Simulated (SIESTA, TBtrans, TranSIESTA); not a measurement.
# Green-function transport: 1 layer of W in Ag(111), on the host's in-plane sites, first of a series, part 3 of 3

How does the conductance change along a series of junctions, the first being 1 layer of W in Ag(111), on the host's in-plane sites? The current runs along the third cell vector; the first and last atoms are layers of the leads.

SIESTA 5.4.2 and TBtrans 5.4.2; LDA, numerical atomic orbitals (DZP), PseudoDojo norm-conserving files converted to PSML; Green functions with half-infinite leads (the session's first sound run).

So far, conductance (G₀): step 4 (transmission at zero bias, 15 atoms, case layers 1) 0.512; step 6 (2 layers of W in Ag(111), on the host's in-plane sites, case …) 0.544; step 8 (3 layers of W in Ag(111), on the host's in-plane sites, case …) 0.473.

## (9) Self-consistent junction, 0 V, 18 atoms, case layers 4

This step: LDA, numerical atomic orbitals (DZP), PseudoDojo norm-conserving files converted to PSML; periodic run of the junction (SIESTA 5.4.2).

System of this step: 4 layers of W in Ag(111), on the host's in-plane sites. The cell holds 18 atoms: 14 Ag and 4 W. Its edges and angles: a = 2.934 Å, b = 2.934 Å, c = 42.168 Å, α = 90.0°, β = 90.0°, γ = 60.0°. Regions: left electrode layer, 3 atoms (3 Ag); scattering region, 12 atoms (8 Ag and 4 W); right electrode layer, 3 atoms (3 Ag). The structure's axis is c.

Changed here: layers 4.

DEV.fdf reads:

```
SystemLabel DEV
NumberOfAtoms 18
NumberOfSpecies 2
%block ChemicalSpeciesLabel
  1 47 Ag
  2 74 W
%endblock ChemicalSpeciesLabel
LatticeConstant 1.0 Ang
%block LatticeVectors
  2.934493 0.000000 0.000000
  1.467247 2.541346 0.000000
  0.000000 0.000000 42.168165
%endblock LatticeVectors
AtomicCoordinatesFormat Ang
%block AtomicCoordinatesAndAtomicSpecies
  0.000000 0.000000 1.198002 1
  1.467247 0.847115 3.594005 1
  2.934493 1.694230 5.990009 1
  0.000000 0.000000 8.386013 1
  1.467247 0.847115 10.782016 1
  2.934493 1.694230 13.178020 1
  0.000000 0.000000 15.454036 2
  1.467247 0.847115 17.610065 2
  2.934493 1.694230 19.766093 2
  0.000000 0.000000 21.922122 2
  1.467247 0.847115 24.198138 1
  2.934493 1.694230 26.594142 1
  0.000000 0.000000 28.990145 1
  1.467247 0.847115 31.386149 1
  2.934493 1.694230 33.782153 1
  0.000000 0.000000 36.178156 1
  1.467247 0.847115 38.574160 1
  2.934493 1.694230 40.970164 1
%endblock AtomicCoordinatesAndAtomicSpecies
XC.Functional LDA
XC.Authors PW92
PAO.BasisSize DZP
PAO.EnergyShift 0.01 Ry
PAO.SplitNorm 0.15
Mesh.Cutoff 300 Ry
ElectronicTemperature 300 K
Spin non-polarized
MaxSCFIterations 200
SCF.MustConverge true
SCF.DM.Tolerance 0.0001
SCF.H.Tolerance 0.001 eV
SCF.Mixer.Method Pulay
SCF.Mixer.Weight 0.05
SCF.Mixer.History 10
WriteMullikenPop 1
%block kgrid.MonkhorstPack
  10 0 0 0.0
  0 10 0 0.0
  0 0 2 0.0
%endblock kgrid.MonkhorstPack
%block TS.Elecs
  Left
  Right
%endblock TS.Elecs
%block TS.Elec.Left
  HS ELEC.TSHS
  DM-init bulk
  chemical-potential Left
  semi-inf-direction -A3
  electrode-position 1
  bulk true
  Eta 0.0001 eV
  Out-of-core true
  tbt.Out-of-core false
%endblock TS.Elec.Left
%block TS.Elec.Right
  HS ELEC.TSHS
  DM-init bulk
  chemical-potential Right
  semi-inf-direction +A3
  electrode-position end -1
  bulk true
  Eta 0.0001 eV
  Out-of-core true
  tbt.Out-of-core false
%endblock TS.Elec.Right
%block TS.ChemPots
  Left
  Right
%endblock TS.ChemPots
%block TS.ChemPot.Left
  mu V/2
  contour.eq
    begin
      C-Left
      T-Left
    end
%endblock TS.ChemPot.Left
%block TS.Contour.C-Left
  part circle
  from -110.0 eV + V/2 to -10 kT + V/2
  points 40
  method g-legendre
%endblock TS.Contour.C-Left
%block TS.Contour.T-Left
  part tail
  from prev to inf
  points 10
  method g-fermi
%endblock TS.Contour.T-Left
%block TS.ChemPot.Right
  mu -V/2
  contour.eq
    begin
      C-Right
      T-Right
    end
%endblock TS.ChemPot.Right
%block TS.Contour.C-Right
  part circle
  from -110.0 eV - V/2 to -10 kT - V/2
  points 40
  method g-legendre
%endblock TS.Contour.C-Right
%block TS.Contour.T-Right
  part tail
  from prev to inf
  points 10
  method g-fermi
%endblock TS.Contour.T-Right
TS.Elecs.Neglect.Principal true
TS.Contours.Eq.Pole 2.5 eV
%block TS.Contours.nEq
  neq
%endblock TS.Contours.nEq
%block TS.Contour.nEq.neq
  part line
  from -|V|/2 - 5 kT to |V|/2 + 5 kT
  delta 0.02 eV
  method mid-rule
%endblock TS.Contour.nEq.neq
Diag.ParallelOverK true
SaveElectrostaticPotential true
DM.UseSaveDM true
SolutionMethod diagon
TS.HS.Save true
```

Started as:

```
OMP_NUM_THREADS=1 mpirun -n 4 siesta DEV.fdf > s3.scf0.out
```

What it wrote:

```text
[...]
initatomlists: Number of atoms, orbitals, and projectors:     18   342   380
siesta: k-grid: Number of k-points = 116
Attempting to read DM from file... Failed...
InitMesh: MESH = 30 x 30 x 450 = 405000
[...]
iscf     Eharris(eV)        E_KS(eV)     FreeEng(eV)     dDmax    Ef(eV) dHmax(eV)
[...]
scf:   28   -67284.155504   -67284.155501   -67284.171861  0.000162 -2.756219  0.002134
   scf:   29   -67284.155504   -67284.155503   -67284.171861  0.000077 -2.756301  0.002267
   scf:   30   -67284.155506   -67284.155505   -67284.171861  0.000079 -2.756533  0.001349
   scf:   31   -67284.155505   -67284.155505   -67284.171862  0.000040 -2.756492  0.000672
[...]
SCF Convergence by DM+H criterion
max |DM_out - DM_in|         :     0.0000403360
max |H_out - H_in|      (eV) :     0.0006723172
SCF cycle converged after 31 iterations
siesta:         Total =  -67284.155505
siesta:         Fermi =      -2.756492
Job completed
```

The job ended after 2.9 min (4 MPI ranks of Arm Neoverse V1, shared host; peak memory 1 GiB).

Counted from each run's Fermi level, the end layer's on-site energies lie 0.029 eV from those of the bulk electrode, a small step on average.

## (10) T(E) at 0 V, 18 atoms, case layers 4

This step: LDA, numerical atomic orbitals (DZP), PseudoDojo norm-conserving files converted to PSML; Hamiltonian of the periodic cell between leads' self-energies (TBtrans 5.4.2).

TBT.fdf reads:

```
TS.Voltage 0 eV
TBT.HS DEV.TSHS
%block TBT.k
  18 0 0 0.0
  0 18 0 0.0
  0 0 1 0.0
%endblock TBT.k
%block TBT.Contour.line
  from -1.02 eV to 1.02 eV
  delta 0.04 eV
  method mid-rule
%endblock TBT.Contour.line
TBT.T.Bulk true
TBT.DOS.Gf true
TBT.T.Eig 0
TBT.Elecs.Eta 0.0001 eV
%include DEV.fdf
```

Started as:

```
OMP_NUM_THREADS=1 mpirun -n 4 tbtrans TBT.fdf > s3.tbt0.out
```

What it wrote:

```text
[set-up: chosen lines alone; mixer, timer, moment and ruler lines and repeats of a warning are left out throughout]
                           *  WELCOME TO TBtrans  *
reinit: Reading from file TBT.fdf
reinit: System Label: DEV
tbt: Number of transport k-points = 164
tbt: Electronic temperature (reference)             =  300.0000 K
tbt: No applied bias
tbt:           >> Electrodes <<
tbt: >> Left
tbt:   Chemical shift                               =    0.000000 eV
tbt:   Electronic temperature                       =  300.000000 K
[...]
tbt:   Electronic temperature                       =  300.000000 K
tbt:   Electrode self-energy imaginary Eta          =  0.1000E-03 eV
ts:              >> TBtrans contour <<
 Left principal cell is perfect!
 Right principal cell is perfect!
Region (12): [A]-device
  [ 4 -- 15 ]
  [ 1 -- 3 ]
  [ 4 -- 5 ]
  [ 16 -- 18 ]
  [ 14 -- 15 ]
Region (5): [TRI] device region
tbt: [memory] sum of electrode and sparse: 6.189 MB
tbt: Estimated file size of DEV.TBT.nc: 11.018 MB
[...]
Currents (ensure entire Fermi function window):
Left -> Right, V [V] / I [A]:  0.00000     V /  0.00000     A
Left -> Right, V [V] / P [W]:  0.00000     V /  0.00000     W
```

The job ended after 54 s (4 MPI ranks; peak memory 0.22 GiB).

One spin. Transmission against energy, zero at the Fermi level:

| energy (eV) | transmission |
| --- | --- |
| -1.000 | 0.428 |
| -0.920 | 0.419 |
| -0.880 | 0.433 |
| -0.800 | 0.359 |
| -0.720 | 0.410 |
| -0.640 | 0.417 |
| -0.600 | 0.407 |
| -0.520 | 0.363 |
| -0.440 | 0.441 |
| -0.360 | 0.498 |
| -0.320 | 0.481 |
| -0.240 | 0.478 |
| -0.160 | 0.439 |
| -0.120 | 0.438 |
| -0.040 | 0.462 |
| 0.000 | 0.472 |
| 0.040 | 0.529 |
| 0.080 | 0.541 |
| 0.120 | 0.527 |
| 0.160 | 0.507 |
| 0.240 | 0.443 |
| 0.320 | 0.410 |
| 0.360 | 0.367 |
| 0.440 | 0.328 |
| 0.520 | 0.377 |
| 0.600 | 0.332 |
| 0.640 | 0.294 |
| 0.720 | 0.288 |
| 0.800 | 0.282 |
| 0.880 | 0.289 |
| 0.920 | 0.298 |
| 1.000 | 0.276 |

The conductance is 0.486 G0, 5.1 % under that of the case layers 1. Per area that is a resistance of 0.00198 Ω µm², or 0.793 fΩ m² once the contact resistance of the lead's 0.8113 channels (thermal mean) is taken off.

## (11) The junction at zero bias, 18 atoms, case layers 5

This step: LDA, numerical atomic orbitals (DZP), PseudoDojo norm-conserving files converted to PSML; periodic run of the junction (SIESTA 5.4.2).

System of this step: 5 layers of W in Ag(111), on the host's in-plane sites. The cell holds 18 atoms: 13 Ag and 5 W. Its edges and angles: a = 2.934 Å, b = 2.934 Å, c = 41.928 Å, α = 90.0°, β = 90.0°, γ = 60.0°. Regions: left electrode layer, 3 atoms (3 Ag); scattering region, 12 atoms (7 Ag and 5 W); right electrode layer, 3 atoms (3 Ag). The structure's axis is c.

Changed here: layers 5.

Changes to DEV.fdf since step 9:

```diff
@@ -11,3 +11,3 @@
   1.467247 2.541346 0.000000
-  0.000000 0.000000 42.168165
+  0.000000 0.000000 41.928190
 %endblock LatticeVectors
@@ -25,10 +25,10 @@
   0.000000 0.000000 21.922122 2
-  1.467247 0.847115 24.198138 1
-  2.934493 1.694230 26.594142 1
-  0.000000 0.000000 28.990145 1
-  1.467247 0.847115 31.386149 1
-  2.934493 1.694230 33.782153 1
-  0.000000 0.000000 36.178156 1
-  1.467247 0.847115 38.574160 1
-  2.934493 1.694230 40.970164 1
+  1.467247 0.847115 24.078151 2
+  2.934493 1.694230 26.354167 1
+  0.000000 0.000000 28.750171 1
+  1.467247 0.847115 31.146174 1
+  2.934493 1.694230 33.542178 1
+  0.000000 0.000000 35.938181 1
+  1.467247 0.847115 38.334185 1
+  2.934493 1.694230 40.730189 1
 %endblock AtomicCoordinatesAndAtomicSpecies
```

Started as:

```
OMP_NUM_THREADS=1 mpirun -n 4 siesta DEV.fdf > s4.scf0.out
```

What it wrote:

```text
[...]
initatomlists: Number of atoms, orbitals, and projectors:     18   342   394
siesta: k-grid: Number of k-points = 116
Attempting to read DM from file... Failed...
InitMesh: MESH = 30 x 30 x 450 = 405000
[...]
iscf     Eharris(eV)        E_KS(eV)     FreeEng(eV)     dDmax    Ef(eV) dHmax(eV)
[...]
scf:   28   -65132.655502   -65132.655501   -65132.679705  0.000077 -2.812179  0.002371
   scf:   29   -65132.655504   -65132.655503   -65132.679705  0.000089 -2.812309  0.002050
   scf:   30   -65132.655505   -65132.655504   -65132.679706  0.000039 -2.812322  0.001320
   scf:   31   -65132.655506   -65132.655505   -65132.679706  0.000030 -2.812295  0.000752
[...]
SCF Convergence by DM+H criterion
max |DM_out - DM_in|         :     0.0000304732
max |H_out - H_in|      (eV) :     0.0007520809
SCF cycle converged after 31 iterations
siesta:         Total =  -65132.655505
siesta:         Fermi =      -2.812295
Job completed
```

The job ended after 2.8 min (4 MPI ranks; peak memory 1 GiB).

Counted from each run's Fermi level, the end layer's on-site energies lie 0.0074 eV from those of the bulk electrode, a small step on average.

## (12) T(E) at 0 V, 18 atoms, case layers 5

This step: LDA, numerical atomic orbitals (DZP), PseudoDojo norm-conserving files converted to PSML; Hamiltonian of the periodic cell between leads' self-energies (TBtrans 5.4.2).

TBT.fdf is that of step 10.

Started as:

```
OMP_NUM_THREADS=1 mpirun -n 4 tbtrans TBT.fdf > s4.tbt0.out
```

What it wrote:

```text
[set-up: chosen lines alone; mixer, timer, moment and ruler lines and repeats of a warning are left out throughout]
                           *  WELCOME TO TBtrans  *
reinit: Reading from file TBT.fdf
reinit: System Label: DEV
tbt: Number of transport k-points = 164
tbt: Electronic temperature (reference)             =  300.0000 K
tbt: No applied bias
tbt:           >> Electrodes <<
tbt: >> Left
tbt:   Chemical shift                               =    0.000000 eV
tbt:   Electronic temperature                       =  300.000000 K
[...]
tbt:   Electronic temperature                       =  300.000000 K
tbt:   Electrode self-energy imaginary Eta          =  0.1000E-03 eV
ts:              >> TBtrans contour <<
 Left principal cell is perfect!
 Right principal cell is perfect!
Region (12): [A]-device
  [ 4 -- 15 ]
  [ 1 -- 3 ]
  [ 4 -- 5 ]
  [ 16 -- 18 ]
  [ 14 -- 15 ]
Region (5): [TRI] device region
tbt: [memory] sum of electrode and sparse: 6.420 MB
tbt: Estimated file size of DEV.TBT.nc: 11.018 MB
[...]
Currents (ensure entire Fermi function window):
Left -> Right, V [V] / I [A]:  0.00000     V /  0.00000     A
Left -> Right, V [V] / P [W]:  0.00000     V /  0.00000     W
```

Run time: 55 s. Hardware: 4 MPI ranks; peak memory 0.23 GiB.

One spin. The transmission by energy, zero at the Fermi level:

```
energy (eV)  transmission
     -1.000         0.468
     -0.960         0.486
     -0.920         0.478
     -0.800         0.419
     -0.720         0.351
     -0.600         0.323
     -0.520         0.295
     -0.440         0.339
     -0.400         0.363
     -0.320         0.369
     -0.240         0.391
     -0.160         0.386
     -0.080         0.400
     -0.040         0.340
      0.000         0.320
      0.040         0.328
      0.160         0.374
      0.240         0.355
      0.320         0.316
      0.440         0.314
      0.520         0.236
      0.600         0.221
      0.720         0.274
      0.800         0.263
      0.920         0.243
      1.000         0.270
```

The conductance is 0.337 G0, 0.66 times that of the case layers 1. Per area that is a resistance of 0.00286 Ω µm², or 1.67 fΩ m² once the contact resistance of the lead's 0.8113 channels (thermal mean) is taken off.

## (13) The junction at zero bias, 18 atoms, case layers 6

This step: LDA, numerical atomic orbitals (DZP), PseudoDojo norm-conserving files converted to PSML; periodic run of the junction (SIESTA 5.4.2).

System of this step: 6 layers of W in Ag(111), on the host's in-plane sites. The cell holds 18 atoms: 12 Ag and 6 W. Its edges and angles: a = 2.934 Å, b = 2.934 Å, c = 41.688 Å, α = 90.0°, β = 90.0°, γ = 60.0°. Regions: left electrode layer, 3 atoms (3 Ag); scattering region, 12 atoms (6 Ag and 6 W); right electrode layer, 3 atoms (3 Ag). The structure's axis is c.

Changed here: layers 6.

Changes to DEV.fdf since step 11:

```diff
@@ -11,3 +11,3 @@
   1.467247 2.541346 0.000000
-  0.000000 0.000000 41.928190
+  0.000000 0.000000 41.688216
 %endblock LatticeVectors
@@ -26,9 +26,9 @@
   1.467247 0.847115 24.078151 2
-  2.934493 1.694230 26.354167 1
-  0.000000 0.000000 28.750171 1
-  1.467247 0.847115 31.146174 1
-  2.934493 1.694230 33.542178 1
-  0.000000 0.000000 35.938181 1
-  1.467247 0.847115 38.334185 1
-  2.934493 1.694230 40.730189 1
+  2.934493 1.694230 26.234179 2
+  0.000000 0.000000 28.510196 1
+  1.467247 0.847115 30.906199 1
+  2.934493 1.694230 33.302203 1
+  0.000000 0.000000 35.698206 1
+  1.467247 0.847115 38.094210 1
+  2.934493 1.694230 40.490214 1
 %endblock AtomicCoordinatesAndAtomicSpecies
```

Started as:

```
OMP_NUM_THREADS=1 mpirun -n 4 siesta DEV.fdf > s5.scf0.out
```

What it wrote:

```text
[...]
initatomlists: Number of atoms, orbitals, and projectors:     18   342   408
siesta: k-grid: Number of k-points = 116
Attempting to read DM from file... Failed...
InitMesh: MESH = 30 x 30 x 450 = 405000
[...]
iscf     Eharris(eV)        E_KS(eV)     FreeEng(eV)     dDmax    Ef(eV) dHmax(eV)
[...]
scf:   28   -62981.258778   -62981.258777   -62981.277111  0.000029 -2.854358  0.001797
   scf:   29   -62981.258780   -62981.258778   -62981.277111  0.000050 -2.854431  0.001132
   scf:   30   -62981.258782   -62981.258780   -62981.277112  0.000055 -2.854511  0.001131
   scf:   31   -62981.258781   -62981.258781   -62981.277112  0.000019 -2.854533  0.000738
[...]
SCF Convergence by DM+H criterion
max |DM_out - DM_in|         :     0.0000187375
max |H_out - H_in|      (eV) :     0.0007383129
SCF cycle converged after 31 iterations
siesta:         Total =  -62981.258781
siesta:         Fermi =      -2.854533
Job completed
```

The job ended after 2.9 min (4 MPI ranks; peak memory 1 GiB).

Counted from each run's Fermi level, the end layer's on-site energies lie 0.0025 eV from those of the bulk electrode, a small step on average.

## (14) Transmission at zero bias, 18 atoms, case layers 6

This step: LDA, numerical atomic orbitals (DZP), PseudoDojo norm-conserving files converted to PSML; Hamiltonian of the periodic cell between leads' self-energies (TBtrans 5.4.2).

TBT.fdf is that of step 12.

Started as:

```
OMP_NUM_THREADS=1 mpirun -n 4 tbtrans TBT.fdf > s5.tbt0.out
```

What it wrote:

```text
[set-up: chosen lines alone; mixer, timer, moment and ruler lines and repeats of a warning are left out throughout]
                           *  WELCOME TO TBtrans  *
reinit: Reading from file TBT.fdf
reinit: System Label: DEV
tbt: Number of transport k-points = 164
tbt: Electronic temperature (reference)             =  300.0000 K
tbt: No applied bias
tbt:           >> Electrodes <<
tbt: >> Left
tbt:   Chemical shift                               =    0.000000 eV
tbt:   Electronic temperature                       =  300.000000 K
[...]
tbt:   Electronic temperature                       =  300.000000 K
tbt:   Electrode self-energy imaginary Eta          =  0.1000E-03 eV
ts:              >> TBtrans contour <<
 Left principal cell is perfect!
 Right principal cell is perfect!
Region (12): [A]-device
  [ 4 -- 15 ]
  [ 1 -- 3 ]
  [ 4 -- 5 ]
  [ 16 -- 18 ]
  [ 14 -- 15 ]
Region (5): [TRI] device region
tbt: [memory] sum of electrode and sparse: 6.652 MB
tbt: Estimated file size of DEV.TBT.nc: 11.018 MB
[...]
Currents (ensure entire Fermi function window):
Left -> Right, V [V] / I [A]:  0.00000     V /  0.00000     A
Left -> Right, V [V] / P [W]:  0.00000     V /  0.00000     W
```

Elapsed: 55 s, on 4 MPI ranks; peak memory 0.24 GiB.

One spin. The transmission by energy, zero at the Fermi level:

```
energy (eV)  transmission
     -1.000         0.420
     -0.960         0.342
     -0.880         0.304
     -0.840         0.302
     -0.800         0.303
     -0.720         0.299
     -0.680         0.286
     -0.640         0.298
     -0.560         0.292
     -0.520         0.314
     -0.440         0.336
     -0.400         0.357
     -0.360         0.324
     -0.280         0.329
     -0.240         0.365
     -0.200         0.376
     -0.120         0.320
     -0.080         0.288
     -0.040         0.266
      0.000         0.252
      0.040         0.260
      0.080         0.261
      0.120         0.265
      0.200         0.277
      0.240         0.318
      0.280         0.312
      0.360         0.363
      0.400         0.357
      0.440         0.331
      0.480         0.352
      0.520         0.302
      0.560         0.249
      0.640         0.197
      0.680         0.217
      0.720         0.219
      0.800         0.192
      0.840         0.171
      0.880         0.235
      0.920         0.268
      0.960         0.259
      1.000         0.242
```

The conductance is 0.262 G0, 0.51 times that of the case layers 1. Per area that is a resistance of 0.00367 Ω µm², or 2.49 fΩ m² once the contact resistance of the lead's 0.8113 channels (thermal mean) is taken off.

## (15) The series together

The runs compared:

| case | conductance (G₀) |
| --- | --- |
| layers 1 | 0.5121 |
| layers 2 | 0.5442 |
| layers 3 | 0.4731 |
| layers 4 | 0.4862 |
| layers 5 | 0.3370 |
| layers 6 | 0.2620 |

The runs together. Table of transmission by energy, zero at the Fermi level:

```csv
energy (eV),layers 1,layers 2,layers 3,layers 4,layers 5,layers 6
-1.000,0.303,0.323,0.397,0.428,0.468,0.420
-0.920,0.333,0.329,0.371,0.419,0.478,0.316
-0.800,0.360,0.353,0.345,0.359,0.419,0.303
-0.720,0.374,0.358,0.338,0.410,0.351,0.299
-0.600,0.407,0.402,0.300,0.407,0.323,0.295
-0.520,0.408,0.465,0.277,0.363,0.295,0.314
-0.400,0.462,0.470,0.339,0.481,0.363,0.357
-0.360,0.485,0.471,0.364,0.498,0.335,0.324
-0.320,0.520,0.530,0.400,0.481,0.369,0.313
-0.200,0.530,0.548,0.459,0.451,0.388,0.376
-0.160,0.536,0.565,0.441,0.439,0.386,0.336
-0.120,0.535,0.563,0.465,0.438,0.399,0.320
-0.040,0.528,0.551,0.515,0.462,0.340,0.266
0.000,0.507,0.540,0.476,0.472,0.320,0.252
0.080,0.499,0.535,0.421,0.541,0.350,0.261
0.120,0.493,0.538,0.388,0.527,0.367,0.265
0.200,0.451,0.506,0.343,0.472,0.345,0.277
0.320,0.457,0.439,0.402,0.410,0.316,0.326
0.400,0.452,0.378,0.378,0.346,0.307,0.357
0.480,0.459,0.362,0.353,0.366,0.296,0.352
0.600,0.456,0.375,0.291,0.332,0.221,0.212
0.720,0.465,0.342,0.331,0.288,0.274,0.219
0.800,0.467,0.343,0.333,0.282,0.263,0.192
0.880,0.463,0.338,0.350,0.289,0.230,0.235
1.000,0.458,0.327,0.349,0.276,0.270,0.242
```

## (16) Trend over the series

This step: conductance over a series of junctions (SIESTA post-processed).

The members are gathered to read the trend.

The conductance by layers:

```
layers  conductance (G0 = 2e²/h, a cell)
  1.00                             0.512
  2.00                             0.544
  3.00                             0.473
  4.00                             0.486
  5.00                             0.337
  6.00                             0.262
```

## (17) Summary of results

| Property | Result |
| --- | --- |
| conductance, layers 1 | 0.512 G₀ |
| conductance, layers 6 | 0.262 G₀ |

**Reading.** The conductance goes from 0.512 to 0.262 G0 as the number of layers goes from 1 to 6, not monotonically: its largest value, 0.544 G0, lies at 2 and its least, 0.262 G0, at 6. In the case layers 1 the junction passes 63 % of what the lead's channels allow. The geometry stands as built, unrelaxed. In the case layers 5 T(E) doesn't run one way near the Fermi level; it lies from 0.32 to 0.40 within 0.08 eV. The transverse mesh and the energy step were not refined, so the conductance is not shown to be converged. The film keeps the host's in-plane lattice and layer stacking, a strained phase that need not be stable. fcc stacking is not the stable structure of W, so the film is a hypothetical or metastable phase. Spin-orbit coupling is left out. Of the session's 22 records, 8 are not shown: repeated electrode runs and relaxations, cycles of the same form as earlier ones, some side tests of settings, or summaries that rest on unsound runs.

[Logs are printed without paths, hosts, clocks, repeated set-up lines and the standing remarks that a program may print on its own settings, such as how far it seeks lower states.]

[Hosts, paths, dates, database ids (printed as entryN), source tags and the programs' standing remarks are cut or masked in the printed files.]

[The hand estimate by Mott's formula is printed only where it lies within 25 % of the full integral.]
